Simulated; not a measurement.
# Minibands of CdBr2/SnSe2 superlattices, part 4 of 5

How do the layer thicknesses change the gap of CdBr2/SnSe2? The crystals are CdBr2 1T layers and SnSe2 1T layers, on a common net of side 3.84 Å (-4.0 % and +0.0 % against typed lattice constants near PBE's). Layer spacings come from each crystal relaxed along the normal on that net, and the joins take the mean spacing. The stacks are then relaxed. The first steps treat the bulk crystals alone. r2SCAN has lattice constants of its own, so the true strain differs.

r2SCAN+D3(BJ) DFT, plane waves, PAW files (the session's first sound run).

So far, gap on path (eV): step 3 (band edges, strain -0.04, crystal CdBr2 1T layers) 3.51; step 5 (band edges, strain 0, crystal SnSe2 1T layers) 0.890; step 7 (band edges of the superlattice, atomic layers of each crystal 3×6) 1.06.

## 9. Relaxing the interfaces, stack CdBr2 12 / SnSe2 12, atomic layers of each crystal 12×12

This step: r2SCAN+D3(BJ) DFT, plane waves, PAW files.

System of this step: CdBr2 (12) / SnSe2 (12). The cell holds 24 atoms: 8 Br, 4 Cd, 8 Se and 4 Sn. Cell: a = 3.840 Å, b = 3.840 Å, c = 50.776 Å, α = 90.0°, β = 90.0°, γ = 120.0°. Regions: 0: CdBr2, 12 atoms (8 Br and 4 Cd); 1: SnSe2, 12 atoms (8 Se and 4 Sn). The structure's axis is c.

The stack is relaxed at a fixed cell, since the spacings at the joins were only estimated. The total length stays as laid.

input.yaml

```yaml
crystal:
  lattice:
    - [3.84, 0.0, 0.0]
    - [-1.92, 3.3255375505, 0.0]
    - [0.0, 0.0, 50.7758700136]
  atoms:
    - { symbol: Br, position: [0.3333333333, 0.6666666667, 0.0] }
    - { symbol: Cd, position: [0.0, 0.0, 0.0322485384] }
    - { symbol: Br, position: [0.6666666667, 0.3333333333, 0.0644970767] }
    - { symbol: Br, position: [0.3333333333, 0.6666666667, 0.1279172776] }
    - { symbol: Cd, position: [0.0, 0.0, 0.1601658159] }
    - { symbol: Br, position: [0.6666666667, 0.3333333333, 0.1924143543] }
    - { symbol: Br, position: [0.3333333333, 0.6666666667, 0.2558345551] }
    - { symbol: Cd, position: [0.0, 0.0, 0.2880830935] }
    - { symbol: Br, position: [0.6666666667, 0.3333333333, 0.3203316318] }
    - { symbol: Br, position: [0.3333333333, 0.6666666667, 0.3837518327] }
    - { symbol: Cd, position: [0.0, 0.0, 0.416000371] }
    - { symbol: Br, position: [0.6666666667, 0.3333333333, 0.4482489094] }
    - { symbol: Se, position: [0.3333333333, 0.6666666667, 0.5101147472] }
    - { symbol: Sn, position: [0.0, 0.0, 0.541000371] }
    - { symbol: Se, position: [0.6666666667, 0.3333333333, 0.5718859949] }
    - { symbol: Se, position: [0.3333333333, 0.6666666667, 0.6321974697] }
    - { symbol: Sn, position: [0.0, 0.0, 0.6630830935] }
    - { symbol: Se, position: [0.6666666667, 0.3333333333, 0.6939687173] }
    - { symbol: Se, position: [0.3333333333, 0.6666666667, 0.7542801921] }
    - { symbol: Sn, position: [0.0, 0.0, 0.7851658159] }
    - { symbol: Se, position: [0.6666666667, 0.3333333333, 0.8160514397] }
    - { symbol: Se, position: [0.3333333333, 0.6666666667, 0.8763629145] }
    - { symbol: Sn, position: [0.0, 0.0, 0.9072485384] }
    - { symbol: Se, position: [0.6666666667, 0.3333333333, 0.9381341622] }
kpoints:
  mp_grid: { grid: [8, 8, 2] }
scf:
  occupations: { method: fixed }
  max_iter: 120
hamiltonian:
  xc: r2scan
  dispersion: d3bj
output:
  eigenvalues: false
  forces: true
relax:
  f_tol: 0.02
  max_steps: 40
```

Run with:

```sh
> dft run input.yaml --threads 4 --pin off --max-ram 10240MiB --backend cpu --events-out ev --progress --plain --runs-dir out
```

Numbers of over 12 decimals in the logs are rounded to 6 here.

The log of the run:

```text
[...]
Crystal: 24 atoms, lattice volume = 648.411 Å³
Basis set: ecut = 500 eV, 16223 PW (Γ), exchange–correlation on 120×120×1500 points (64 copies of the dense FFT grid, shifted against one another)
Bands: 192, of which v1, the nominal top of the filled ones, is band 160 counted from 1 (159 counted from 0)
Symmetry: 12 space group operations
[...]
k-points: 20 of 128
[...]
SCF iter   1: F=—  HF=-123416.201160 eV  |F-HF|=—  |Δ(HF+E_count)|=         —  Δρ=5.71e-3  dr2=3.25e-1  dr2_τ=1.08e-1  ethr=1.77e-3  ⟨swp⟩=4.6  Hψ=12014  notcnv=0  defer=573
[...]
SCF iter   8: F=-123416.296209 eV  HF=-123416.296209 eV  |F-HF|=9.69e-8  |Δ(HF+E_count)|=   6.93e-7  Δρ=5.63e-6  dr2=2.30e-7  dr2_τ=1.23e-8  ethr=3.12e-9  ⟨swp⟩=3.7  Hψ=10054  notcnv=0
SCF 1 converged in 8 iterations: F = -123416.296209 eV  dr2 = 2.30e-7
[...]
relax step   1: F+E_penalty+E_count = -123416.29620895 eV  Δ(F+E_penalty+E_count) = +0.000e0 eV  max|allowed force component| = 2.743e-2 eV/Å  Δτ_max = 0.0000 Å  (8 SCF iters, dr2 threshold 1.00e-5 eV, accepted)
[...]
SCF iter   9: F=-123416.287639 eV  HF=-123416.287639 eV  |F-HF|=1.54e-8  |Δ(HF+E_count)|=   2.72e-7  Δρ=2.74e-6  dr2=7.86e-8  dr2_τ=1.80e-9  ethr=3.13e-11  ⟨swp⟩=3.2  Hψ=16427  notcnv=0
SCF 2 converged in 9 iterations: F = -123416.287639 eV  dr2 = 7.86e-8
relax step   2: F+E_penalty+E_count = -123416.28763889 eV  Δ(F+E_penalty+E_count) = +8.570e-3 eV  max|allowed force component| = 8.281e-2 eV/Å  Δτ_max = 0.0926 Å  (9 SCF iters, rejected (line search))
SCF iter   1: F=—  HF=-123415.808228 eV  |F-HF|=—  |Δ(HF+E_count)|=         —  Δρ=4.74e-3  dr2=1.17e-1  dr2_τ=1.20e0  ethr=3.50e-4  ⟨swp⟩=4.7  Hψ=7871  notcnv=0  defer=594
[...]
SCF iter   9: F=-123416.296582 eV  HF=-123416.296582 eV  |F-HF|=4.45e-9  |Δ(HF+E_count)|=   1.77e-7  Δρ=1.48e-6  dr2=2.02e-8  dr2_τ=7.97e-10  ethr=3.13e-11  ⟨swp⟩=4.0  Hψ=12611  notcnv=0
SCF 3 converged in 9 iterations: F = -123416.296582 eV  dr2 = 2.02e-8
relax step   3: F+E_penalty+E_count = -123416.29658212 eV  Δ(F+E_penalty+E_count) = -3.732e-4 eV  max|allowed force component| = 1.590e-2 eV/Å  Δτ_max = 0.0363 Å  (9 SCF iters, accepted)
SCF iter   1: F=—  HF=-123416.164087 eV  |F-HF|=—  |Δ(HF+E_count)|=         —  Δρ=2.37e-3  dr2=2.99e-2  dr2_τ=3.22e-1  ethr=8.82e-5  ⟨swp⟩=4.5  Hψ=8728  notcnv=0  defer=600
[...]
SCF iter   9: F=-123416.297127 eV  HF=-123416.297127 eV  |F-HF|=8.15e-10  |Δ(HF+E_count)|=   2.51e-8  Δρ=8.87e-7  dr2=6.34e-9  dr2_τ=1.66e-10  ethr=3.13e-11  ⟨swp⟩=4.0  Hψ=11864  notcnv=0
SCF 4 converged in 9 iterations: F = -123416.297127 eV  dr2 = 6.34e-9
relax step   4: F+E_penalty+E_count = -123416.29712707 eV  Δ(F+E_penalty+E_count) = -5.449e-4 eV  max|allowed force component| = 1.234e-2 eV/Å  Δτ_max = 0.0319 Å  (9 SCF iters, accepted)
[...]
SCF iter   2: F=-123416.297127 eV  HF=-123416.297127 eV  |F-HF|=2.91e-11  |Δ(HF+E_count)|=  6.40e-10  Δρ=4.58e-7  dr2=2.38e-9  dr2_τ=6.81e-11  ethr=1.98e-12  ⟨swp⟩=3.0  Hψ=9090  notcnv=0
SCF 5 converged in 2 iterations: F = -123416.297127 eV  dr2 = 2.38e-9
SCF converged after 2 iterations
Free energy (F): -123416.297127 eV
[...]
Internal energy: -123416.297127 eV  (E = F + TS)
E sigma→0 (E₀):  -123416.297127 eV
Fermi energy:    6.466827 eV
[...]
--- Forces (eV/Å), atoms counted from 1 ---
  atom   1  Br     0.00000000     0.00000000    -0.00420759
  atom   2  Cd    -0.00000000    -0.00000000    -0.00097681
  atom   3  Br     0.00000000    -0.00000000    -0.00587297
  atom   4  Br     0.00000000     0.00000000     0.00138543
  atom   5  Cd     0.00000000     0.00000000     0.00011893
  atom   6  Br     0.00000000    -0.00000000     0.01234260
  atom   7  Br     0.00000000     0.00000000    -0.01234260
  atom   8  Cd     0.00000000    -0.00000000    -0.00011893
  atom   9  Br     0.00000000    -0.00000000    -0.00138543
  atom  10  Br     0.00000000     0.00000000     0.00587297
  atom  11  Cd     0.00000000     0.00000000     0.00097681
  atom  12  Br     0.00000000    -0.00000000     0.00420759
  atom  13  Se     0.00000000     0.00000000     0.00068817
  atom  14  Sn    -0.00000000    -0.00000000    -0.00218909
  atom  15  Se     0.00000000    -0.00000000    -0.00864690
  atom  16  Se     0.00000000     0.00000000    -0.00145722
  atom  17  Sn     0.00000000     0.00000000     0.00186303
  atom  18  Se     0.00000000    -0.00000000     0.01054764
  atom  19  Se     0.00000000     0.00000000    -0.01054764
  atom  20  Sn    -0.00000000     0.00000000    -0.00186303
  atom  21  Se     0.00000000    -0.00000000     0.00145722
  atom  22  Se     0.00000000     0.00000000     0.00864690
  atom  23  Sn     0.00000000     0.00000000     0.00218909
  atom  24  Se     0.00000000    -0.00000000    -0.00068817
  max |Σ_I F_I| component: 1.20e-16 eV/Å
--- Relaxed structure (4 steps of the walk, 3 accepted, 0 SCFs on fresh bases) ---
  F+E_penalty+E_count = -123416.29712707 eV   max|allowed force component| = 1.234e-2 eV/Å
  atoms:
    - { symbol: Br, position: [0.333333, 0.666667, 0.000664007] }
    - { symbol: Cd, position: [1.0918172793873499e-18, 0, 0.032893] }
    - { symbol: Br, position: [0.666667, 0.333333, 0.065122] }
    - { symbol: Br, position: [0.333333, 0.666667, 0.127911] }
    - { symbol: Cd, position: [0, 0, 0.160129] }
    - { symbol: Br, position: [0.666667, 0.333333, 0.192345] }
    - { symbol: Br, position: [0.333333, 0.666667, 0.255904] }
    - { symbol: Cd, position: [0, 0, 0.288120] }
    - { symbol: Br, position: [0.666667, 0.333333, 0.320338] }
    - { symbol: Br, position: [0.333333, 0.666667, 0.383127] }
    - { symbol: Cd, position: [-1.0918172793873497e-18, 0, 0.415356] }
    - { symbol: Br, position: [0.666667, 0.333333, 0.447585] }
    - { symbol: Se, position: [0.333333, 0.666667, 0.510733] }
    - { symbol: Sn, position: [1.0265491996068117e-18, 0, 0.541606] }
    - { symbol: Se, position: [0.666667, 0.333333, 0.572502] }
    - { symbol: Se, position: [0.333333, 0.666667, 0.632188] }
    - { symbol: Sn, position: [0, 0, 0.663058] }
    - { symbol: Se, position: [0.666667, 0.333333, 0.693926] }
    - { symbol: Se, position: [0.333333, 0.666667, 0.754323] }
    - { symbol: Sn, position: [0, 0, 0.785191] }
    - { symbol: Se, position: [0.666667, 0.333333, 0.816061] }
    - { symbol: Se, position: [0.333333, 0.666667, 0.875747] }
    - { symbol: Sn, position: [-1.0265491996068113e-18, 0, 0.906643] }
    - { symbol: Se, position: [0.666667, 0.333333, 0.937516] }
[...]
```

Elapsed: 94 s, on 4 threads of AMD EPYC 9R45, shared host; peak memory 5.6 GiB.

Step by step:

```csv
step,energy less that of the first step (eV),largest force component (eV/Å)
1,0.0000,0.0274
2,0.0086,0.0828
3,-0.0004,0.0159
4,-0.0009,0.0123
```

Relaxation step 2 was tried and not accepted.

The run keeps the 12 symmetry operations that it works with, so distortions that break them were not tested.

The atoms that moved most (Å):

```csv
atom,dx,dy,dz,length
Br1,0.000,0.000,0.034,0.034
Br12,0.000,0.000,-0.034,0.034
Cd2,0.000,0.000,0.033,0.033
Cd11,0.000,0.000,-0.033,0.033
Br10,0.000,0.000,-0.032,0.032
Br3,0.000,0.000,0.032,0.032
Se13,0.000,0.000,0.031,0.031
Se24,0.000,0.000,-0.031,0.031
```

The relaxed structure:

```cif
data_structure
_symmetry_space_group_name_H-M 'P 1'
_symmetry_Int_Tables_number 1
_cell_length_a 3.8400
_cell_length_b 3.8400
_cell_length_c 50.7759
_cell_angle_alpha 90.000
_cell_angle_beta 90.000
_cell_angle_gamma 120.000
_cell_volume 648.41
loop_
_atom_site_label
_atom_site_type_symbol
_atom_site_fract_x
_atom_site_fract_y
_atom_site_fract_z
_atom_site_occupancy
Br1 Br 0.33333 0.66667 0.00066 1
Cd2 Cd 0.00000 0.00000 0.03289 1
Br3 Br 0.66667 0.33333 0.06512 1
Br4 Br 0.33333 0.66667 0.12791 1
Cd5 Cd 0.00000 0.00000 0.16013 1
Br6 Br 0.66667 0.33333 0.19234 1
Br7 Br 0.33333 0.66667 0.25590 1
Cd8 Cd 0.00000 0.00000 0.28812 1
Br9 Br 0.66667 0.33333 0.32034 1
Br10 Br 0.33333 0.66667 0.38313 1
Cd11 Cd 0.00000 0.00000 0.41536 1
Br12 Br 0.66667 0.33333 0.44758 1
Se13 Se 0.33333 0.66667 0.51073 1
Sn14 Sn 0.00000 0.00000 0.54161 1
Se15 Se 0.66667 0.33333 0.57250 1
Se16 Se 0.33333 0.66667 0.63219 1
Sn17 Sn 0.00000 0.00000 0.66306 1
Se18 Se 0.66667 0.33333 0.69393 1
Se19 Se 0.33333 0.66667 0.75432 1
Sn20 Sn 0.00000 0.00000 0.78519 1
Se21 Se 0.66667 0.33333 0.81606 1
Se22 Se 0.33333 0.66667 0.87575 1
Sn23 Sn 0.00000 0.00000 0.90664 1
Se24 Se 0.66667 0.33333 0.93752 1
```

This step gave:

```
free energy  : -123416.2971 eV
Fermi energy : 6.467 eV
```

The largest force component on a free atom ends at 0.012 eV/Å.

## 10. Band edges of the superlattice, atomic layers of each crystal 12×12

This step: r2SCAN DFT, plane waves, PAW files.

Another period, with its own band edges.

input.yaml

```yaml
crystal:
  lattice:
    - [3.84, 0.0, 0.0]
    - [-1.92, 3.3255375505, 0.0]
    - [0.0, 0.0, 50.7758700136]
  atoms:
    - { symbol: Br, position: [0.3333333333, 0.6666666667, 0.0006640071] }
    - { symbol: Cd, position: [0.0, 0.0, 0.0328926249] }
    - { symbol: Br, position: [0.6666666667, 0.3333333333, 0.0651216093] }
    - { symbol: Br, position: [0.3333333333, 0.6666666667, 0.1279112161] }
    - { symbol: Cd, position: [0.0, 0.0, 0.1601293515] }
    - { symbol: Br, position: [0.6666666667, 0.3333333333, 0.1923445594] }
    - { symbol: Br, position: [0.3333333333, 0.6666666667, 0.25590435] }
    - { symbol: Cd, position: [0.0, 0.0, 0.2881195579] }
    - { symbol: Br, position: [0.6666666667, 0.3333333333, 0.3203376933] }
    - { symbol: Br, position: [0.3333333333, 0.6666666667, 0.3831273001] }
    - { symbol: Cd, position: [0.0, 0.0, 0.4153562845] }
    - { symbol: Br, position: [0.6666666667, 0.3333333333, 0.4475849023] }
    - { symbol: Se, position: [0.3333333333, 0.6666666667, 0.510732778] }
    - { symbol: Sn, position: [0.0, 0.0, 0.5416059545] }
    - { symbol: Se, position: [0.6666666667, 0.3333333333, 0.5725021515] }
    - { symbol: Se, position: [0.3333333333, 0.6666666667, 0.6321878388] }
    - { symbol: Sn, position: [0.0, 0.0, 0.6630579949] }
    - { symbol: Se, position: [0.6666666667, 0.3333333333, 0.6939264055] }
    - { symbol: Se, position: [0.3333333333, 0.6666666667, 0.7543225039] }
    - { symbol: Sn, position: [0.0, 0.0, 0.7851909145] }
    - { symbol: Se, position: [0.6666666667, 0.3333333333, 0.8160610706] }
    - { symbol: Se, position: [0.3333333333, 0.6666666667, 0.8757467579] }
    - { symbol: Sn, position: [0.0, 0.0, 0.9066429549] }
    - { symbol: Se, position: [0.6666666667, 0.3333333333, 0.9375161314] }
kpoints:
  mp_grid: { grid: [8, 8, 2] }
  band_path: { path: [VBM, CBM], npoints: 24 }
scf:
  occupations: { method: fixed }
  max_iter: 120
hamiltonian:
  xc: r2scan
output:
  eigenvalues: true
  write_potential: true
  write_density: true
  volumetric_format: npy
```

The log of the run:

```text
[...]
Crystal: 24 atoms, lattice volume = 648.411 Å³
Basis set: ecut = 500 eV, 16223 PW (Γ), exchange–correlation on 120×120×1500 points (64 copies of the dense FFT grid, shifted against one another)
Bands: 192, of which v1, the nominal top of the filled ones, is band 160 counted from 1 (159 counted from 0)
Symmetry: 12 space group operations
[...]
k-points: 20 of 128
[...]
SCF iter   1: F=—  HF=-123412.592137 eV  |F-HF|=—  |Δ(HF+E_count)|=         —  Δρ=5.70e-3  dr2=3.25e-1  dr2_τ=1.08e-1  ethr=1.77e-3  ⟨swp⟩=4.7  Hψ=12299  notcnv=0  defer=577
[...]
SCF iter   9: F=-123412.688222 eV  HF=-123412.688222 eV  |F-HF|=1.34e-9  |Δ(HF+E_count)|=   1.23e-7  Δρ=1.83e-6  dr2=2.25e-8  dr2_τ=1.02e-9  ethr=3.13e-11  ⟨swp⟩=13.1  Hψ=18861  notcnv=0
SCF 1 converged in 9 iterations: F = -123412.688222 eV  dr2 = 2.25e-8
[...]
SCF converged after 9 iterations
Free energy (F): -123412.688222 eV
[...]
Internal energy: -123412.688222 eV  (E = F + TS)
E sigma→0 (E₀):  -123412.688222 eV
Fermi energy:    6.466856 eV
[...]
--- Band table (eV; the first three rows and the last of 20) ---
  k-point 0: bands = [... 156 lower, 6.3009, 6.3009, 6.3328, 6.3328, 8.0457, 8.4038, 8.8003, 9.0895, ... 28 higher]
  k-point 1: bands = [... 156 lower, 6.3009, 6.3009, 6.3328, 6.3328, 8.0468, 8.3996, 8.8171, 9.0322, ... 28 higher]
  k-point 2: bands = [... 156 lower, 6.3346, 6.4019, 6.4079, 6.4540, 8.8733, 8.9609, 9.0773, 9.1890, ... 28 higher]
  k-point 19: bands = [... 156 lower, 5.7249, 5.8542, 5.9980, 6.1154, 8.1989, 8.4138, 8.6962, 8.9137, ... 28 higher]
```

Run time: 3.5 min. Hardware: 4 threads; peak memory 5.7 GiB.

This step gave:

```yaml
free_energy: -123412.6882 eV
gap_on_the_k_mesh: 1.046 eV
gap_on_path: 1.021 eV, by band count; negative where bands overlap
edge_places_on_path: 0, 0.6157 1/A along the path
```

Electronic bands along the path, in eV, zero at the Fermi level (highest filled level under fixed occupations); v1 is the highest filled band, c1 the lowest empty one:

```csv
point,v4,v3,v2,v1,c1,c2,c3,c4
VBM,-0.45,-0.34,-0.16,0.01,2.61,2.61,2.63,2.64
halfway,-0.40,-0.30,-0.26,-0.18,1.58,1.75,1.95,2.06
CBM,-0.59,-0.48,-0.34,-0.25,1.03,1.10,1.21,1.39
```

The searched edges give 1.02 eV, under the 1.05 eV of the mesh, which misses an edge.

Between step 7 and this run (24 atoms and atomic layers of each crystal 12×12) the value for the gap on path moves from 1.06 eV to 1.02 eV.

## 11. Minibands and complex bands along the stacking, atomic layers of each crystal 12×12

This step: r2SCAN DFT, plane waves, PAW files; complex bands by layer matching along the plane's normal.

The whole cell is now the period, so open channels are minibands and Im kz is the decay through the stack.

Changes to input.yaml since step 10:

```diff
@@ -32,3 +32,2 @@
   mp_grid: { grid: [8, 8, 2] }
-  band_path: { path: [VBM, CBM], npoints: 24 }
 scf:
@@ -40,4 +39,6 @@
   eigenvalues: true
-  write_potential: true
-  write_density: true
-  volumetric_format: npy
+  transmission:
+    leads: [[0, 0]]
+    kpoints: [[0.0, 0.0], [0.0, 0.4688]]
+    e_range: [-1.5, 2.52]
+    de: 0.06
```

The log of the run:

```text
[...]
Crystal: 24 atoms, lattice volume = 648.411 Å³
Basis set: ecut = 500 eV, 16223 PW (Γ), exchange–correlation on 120×120×1500 points (64 copies of the dense FFT grid, shifted against one another)
Bands: 192, of which v1, the nominal top of the filled ones, is band 160 counted from 1 (159 counted from 0)
Symmetry: 12 space group operations
[...]
k-points: 20 of 128
[...]
SCF iter   1: F=—  HF=-123412.592137 eV  |F-HF|=—  |Δ(HF+E_count)|=         —  Δρ=5.70e-3  dr2=3.25e-1  dr2_τ=1.08e-1  ethr=1.77e-3  ⟨swp⟩=4.7  Hψ=12299  notcnv=0  defer=577
[...]
SCF iter   9: F=-123412.688222 eV  HF=-123412.688222 eV  |F-HF|=1.34e-9  |Δ(HF+E_count)|=   1.23e-7  Δρ=1.83e-6  dr2=2.25e-8  dr2_τ=1.02e-9  ethr=3.13e-11  ⟨swp⟩=13.1  Hψ=18861  notcnv=0
SCF 1 converged in 9 iterations: F = -123412.688222 eV  dr2 = 2.25e-8
[...]
transmission: 79 of 158 steps passed
transmission: 158 of 158 steps passed
SCF converged after 9 iterations
Free energy (F): -123412.688222 eV
[...]
Internal energy: -123412.688222 eV  (E = F + TS)
E sigma→0 (E₀):  -123412.688222 eV
Fermi energy:    6.466856 eV
[...]
--- Band table (eV; the first three rows and the last of 20) ---
  k-point 0: bands = [... 156 lower, 6.3009, 6.3009, 6.3328, 6.3328, 8.0457, 8.4038, 8.8003, 9.0895, ... 28 higher]
  k-point 1: bands = [... 156 lower, 6.3009, 6.3009, 6.3328, 6.3328, 8.0468, 8.3996, 8.8171, 9.0322, ... 28 higher]
  k-point 2: bands = [... 156 lower, 6.3346, 6.4019, 6.4079, 6.4540, 8.8733, 8.9609, 9.0773, 9.1890, ... 28 higher]
  k-point 19: bands = [... 156 lower, 5.7249, 5.8542, 5.9980, 6.1154, 8.1989, 8.4138, 8.6962, 8.9137, ... 28 higher]
--- Transmission ---
  basis      : 127 plane waves across, 79 finite elements along
  points     : 2, as listed
[...]
channels       : 0.000000e0 a spin
[...]
slowest decay  : 0.1880 /Å at (0.0000, 0.0000)
```

Wall time 43 s (4 threads); peak memory 5.6 GiB.

This step gave:

```
decay constant at the filling level, zone centre          : 0.1880 Å⁻¹
decay constant at the filling level, slowest listed point : 0.188 Å⁻¹
```

Lower lead, k parallel (0, 0); values up to 0.3549 1/Å, a degenerate pair printed once or twice; energies at which all values exceed this have no row. Table of Im kz of the slowest decaying states by energy, zero at the highest filled level on the SCF mesh:

```csv
energy (eV),decay 1 (Å⁻¹),decay 2 (Å⁻¹)
-1.50,0.0753,-
-1.32,0.0558,-
-1.14,0.0958,-
-0.90,0.110,-
-0.72,0.0632,-
-0.54,0.121,0.342
-0.36,0.128,-
-0.18,0.107,0.337
0.00,0.156,-
0.06,0.164,-
0.24,0.178,-
0.42,0.185,-
0.60,0.189,-
0.78,0.187,-
0.96,0.182,-
1.20,0.167,-
1.38,0.146,-
1.56,0.0856,-
1.74,0.104,-
1.92,0.0527,-
2.16,0.0815,-
2.34,-,-
2.52,0.0367,-
```

Lower lead, k parallel (0, 0.4688); values up to 0.3549 1/Å, a degenerate pair printed once or twice; energies at which all values exceed this have no row. Table of Im kz of the slowest decaying states by energy, zero at the highest filled level on the SCF mesh:

```csv
energy (eV),decay 1 (Å⁻¹),decay 2 (Å⁻¹),decay 3 (Å⁻¹)
-1.50,0.142,0.149,0.213
-1.38,0.156,0.179,0.217
-1.26,0.192,0.205,0.218
-1.20,0.193,0.217,0.241
-1.08,0.176,0.210,0.276
-0.96,0.177,0.213,0.292
-0.84,0.144,0.204,0.295
-0.72,0.147,0.224,0.284
-0.66,0.145,0.237,0.269
-0.54,0.204,0.238,0.254
-0.42,0.232,0.246,0.266
-0.30,0.250,0.253,0.274
-0.18,0.262,0.280,0.314
-0.06,0.271,0.284,-
0.00,0.274,0.285,-
0.12,0.279,0.286,-
0.24,0.282,0.286,-
0.36,0.283,0.284,-
0.48,0.279,0.284,-
0.54,0.276,0.284,-
0.66,0.266,0.282,-
0.78,0.252,0.277,-
0.90,0.230,0.269,-
1.02,0.167,0.255,-
1.08,0.165,0.245,-
1.20,0.163,0.244,-
1.32,0.206,0.251,-
1.44,0.231,0.246,-
1.56,0.254,0.263,-
1.68,0.263,0.273,-
1.74,0.267,0.276,-
1.86,0.271,0.281,-
1.98,0.272,0.283,-
2.10,0.271,0.285,-
2.22,0.269,0.284,-
2.28,0.267,0.284,-
2.40,0.261,0.282,-
2.52,0.253,0.278,-
```

At +0.54 eV, the grid energy nearest the filling level (the middle of the gap on the SCF mesh), the slowest state at the listed wavevectors decays with κ = 0.188 Å⁻¹, its amplitude falling by e over 5.3 Å.

(Continued in part 5 of 5.)

[Logs are printed without paths, hosts, clocks, repeated set-up lines and the standing remarks that a program may print on its own settings, such as how far it seeks lower states.]

[Hosts, paths, dates, database ids (printed as entryN), source tags and the programs' standing remarks are cut or masked in the printed files.]
